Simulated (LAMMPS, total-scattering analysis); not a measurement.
# Bridging oxygens and Qⁿ classes in the glass 89 SiO₂ – 11 BaO, counted from the composition

Barium oxide makes silica easier to melt because it cuts the network of corner-sharing SiO₄ tetrahedra. How far the cutting has gone bears on viscosity and stiffness, and much of it can be found by counting atoms. This page asks how many oxygens still bridge two tetrahedra in 89 SiO₂ – 11 BaO, how connected the network is, how the tetrahedra divide into classes Qⁿ with n bridging corners, and whether a simulated glass agrees. The first attempt at the count goes wrong; a test on a simpler silicate exposes the error, and the count is then redone.

## Counting from silica

The count is made for the cell of the simulated glass. Silicon is the only network former, so the number of tetrahedra is T = N_Si = 31. The shares of free oxygens (bound to no silicon) and of triclusters (bound to three) come from the simulation and are needed only later.

| quantity | symbol | value | unit | origin |
| --- | --- | --- | --- | --- |
| atoms of Si in the cell | N_Si | 31 | – | from the composition of the simulated cell |
| atoms of O in the cell | N_O | 66 | – | from the composition of the simulated cell |
| share of free oxygens | f_0 | 0 | % | computed [1] |
| share of oxygens with three formers | f_3 | 1.5 | % | computed [1] |

[1] Computed: LAMMPS, classical molecular dynamics, Morse and Coulomb pair potential with partial charges (Pedone and co-workers, 2006).

In pure silica there are two oxygens to each silicon, and every one is a bridge. The oxygens beyond that number came in with the barium oxide and have no place in the silica network, so they are the non-bridging ones:

N_NBO = N_O − 2T = 66 − 2 × 31 = 4

For each tetrahedron this gives

NBO/T = 4/31 = 0.129

## A test on chains

A metasilicate has three oxygens to each silicon, and its tetrahedra can form endless chains. The rule just used gives it one non-bridging oxygen per tetrahedron. But a tetrahedron in a chain is joined to two neighbours, which leaves two corners unshared. Its oxygens add up correctly: two unshared ones and two halves of shared ones make three. The rule is therefore wrong by a factor of two.

The fault lies in treating the added oxygen as a bystander. It attaches itself to a silicon, and to do so it must break a bridge:

Si–O–Si + O²⁻ → 2 Si–O⁻

The former bridging oxygen is left with one silicon, as is the newcomer. Each added oxygen thus makes two non-bridging oxygens.

## The count from the bonds

A balance of bonds avoids the trap. Assume that every silicon binds four oxygens, and that every oxygen binds either one silicon or two. Counting atoms, and then silicon–oxygen bonds, gives

N_BO + N_NBO = N_O

2N_BO + N_NBO = 4T

Twice the first equation less the second leaves

N_NBO = 2N_O − 4T = 2 × 66 − 4 × 31 = 8

The other 66 − 8 = 58 oxygens are bridges. The non-bridging share is

f_NBO = 100 × 8/66 = 12.1 %

and for each tetrahedron

NBO/T = 8/31 = 0.258

Of the 4T corners, N_NBO do not bridge, so the mean number of bridges per tetrahedron is

n̄ = 4 − NBO/T = 4 − 0.258 = 3.74

## Oxygens with three silicons

The simulated glass does not quite keep to one or two silicons per oxygen.

Oxygens by number of formers bound, simulated glass (computed: LAMMPS, classical molecular dynamics, Morse and Coulomb pair potential with partial charges (Pedone and co-workers, 2006)):

| formers bound | share (%) |
| --- | --- |
| 0 | 0 |
| 1 | 13.6 |
| 2 | 84.8 |
| 3 or more | 1.50 |

With N₀, N₁, N₂ and N₃ oxygens bound to none, one, two and three silicons, the balances become

N₀ + N₁ + N₂ + N₃ = N_O

N₁ + 2N₂ + 3N₃ = 4T

Eliminating N₂ as before gives

N₁ + 2N₀ − N₃ = 2N_O − 4T

A tricluster uses up one bond more than a bridge does, so another oxygen must go without its second silicon. Divided by N_O, the balance gives the corrected non-bridging share:

f₁′ = f_NBO − 2f₀ + f₃ = 12.1 − 2 × 0 + 1.5 = 13.6 %

## Spreading the bridges over the tetrahedra

The mean n̄ does not fix the classes; that takes an assumption about where the non-bridging oxygens sit. If each corner bridges independently with probability p, then

Qⁿ = C(4,n) pⁿ (1 − p)⁴⁻ⁿ

where C(4,n) is the number of ways to choose n corners out of four. Since n C(4,n) = 4 C(3,n−1), the mean is

n̄ = Σ n Qⁿ = 4p Σ C(3,m) pᵐ (1 − p)³⁻ᵐ = 4p (p + 1 − p)³ = 4p

with m = n − 1 running from 0 to 3. Hence

p = n̄/4 = 3.74/4 = 0.935

Q⁴ (random) = 100 × p⁴ = 100 × 0.935⁴ = 76.4 %

If instead the non-bridging oxygens avoid each other, no tetrahedron has two of them and only Q³ and Q⁴ occur. As fractions, Q³ + Q⁴ = 1 and 3Q³ + 4Q⁴ = n̄, so

Q⁴ (two classes) = 100 × (n̄ − 3) = 100 × (3.74 − 3) = 74.0 %

The simulation gives this distribution:

Qⁿ classes over all tetrahedra, simulated glass (computed: LAMMPS, classical molecular dynamics, Morse and Coulomb pair potential with partial charges (Pedone and co-workers, 2006)):

| n | share (%) |
| --- | --- |
| 0 | 0 |
| 1 | 0 |
| 2 | 3.20 |
| 3 | 22.6 |
| 4 | 74.2 |

## Is the network rigid?

An atom with r bonds has r/2 stretching constraints, because each bond is shared by two atoms. Two bonds fix one angle and each further bond fixes two more, which makes 2r − 3 angular constraints:

n_c = r/2 + (2r − 3)

This is 7 for silicon and 2 for a bridging oxygen. A non-bridging oxygen has no angle and counts ½. Averaged over silicon and oxygen,

n_c = (7 × 31 + 2 × 58 + ½ × 8)/(31 + 66) = 3.47

The threshold of rigidity is three, the number of ways an atom can move. The count leaves out the barium ions and takes every angle as stiff, yet the Si–O–Si angle in silica is known to bend easily. Dropping that one constraint per bridge lowers n_c by 58/97, about 0.6, to slightly below three. The network is thus near the threshold, and this count cannot settle on which side.

## Against the simulated glass

The reference is a melt-quench run with a fitted classical potential, not a measurement or an electronic-structure calculation.

| quantity | model | reference value | unit | model less reference |
| --- | --- | --- | --- | --- |
| share of non-bridging oxygens | 12.1 | 13.6 (a) | % | −1.50 |
| the same with free oxygens and triclusters counted | 13.6 | 13.6 (a) | % | 0 |
| mean number of bridges | 3.74 | 3.71 (a) | – | +0.030 |
| share of Q4, random model | 76.4 | 74.2 (a) | % | +2.2 |
| share of Q4, two-class model | 74.0 | 74.2 (a) | % | −0.20 |

(a) Full calculation, as in [1].

The simple count puts the non-bridging share 1.5 points too low. The bond balance shows the cause: a single tricluster among 66 oxygens. The same atom accounts for the small excess in n̄. Once it is included the shares agree, but that correction takes f₃ from the simulation itself. In the simulation every silicon has exactly four oxygen neighbours within the distance cutoff used to define a bond, so the corrected share must agree: this is a check of the bookkeeping, not an independent test.

Both estimates of Q⁴ agree with the simulation, since one tetrahedron in this cell is worth 3.2 %. The closer match of the two-class model is no evidence that non-bridging oxygens avoid each other: the simulation has a Q² tetrahedron, which that model forbids. With the simulation's own n̄, the random estimate would fall by about two points and the two-class estimate by three, and the random model would then be the closer.

The counting is therefore borne out: 58 of 66 oxygens can bridge, a tetrahedron has on average nearly four bridges, and about three quarters of the tetrahedra are Q⁴, with most of the rest Q³. For a real glass the class shares are less certain than the total. Silica-rich barium silicate melts tend to separate into silica-rich and barium-rich regions, which a cell with four barium atoms cannot show. Separation leaves the overall bond balance intact but crowds the non-bridging oxygens onto fewer tetrahedra, and so raises Q⁴.

## The limiting input

The atom numbers are exact for the cell, so the weakest input is the tricluster share f₃, which rests on one atom. The corrected non-bridging share follows it point for point: without that tricluster it would return to 12.1 %, and with a second it would rise by another 1.5 points. The fast quench of a simulation may freeze in more such defects than a laboratory glass holds; that is a conjecture here.

Measured cost of a run of the study that this comes from (LAMMPS, dynamics of 19598 steps in all, Ba4Si31O66, 101 atoms): 9.8 s on 1 thread of Intel Xeon Platinum 8488C (Sapphire Rapids), shared host.
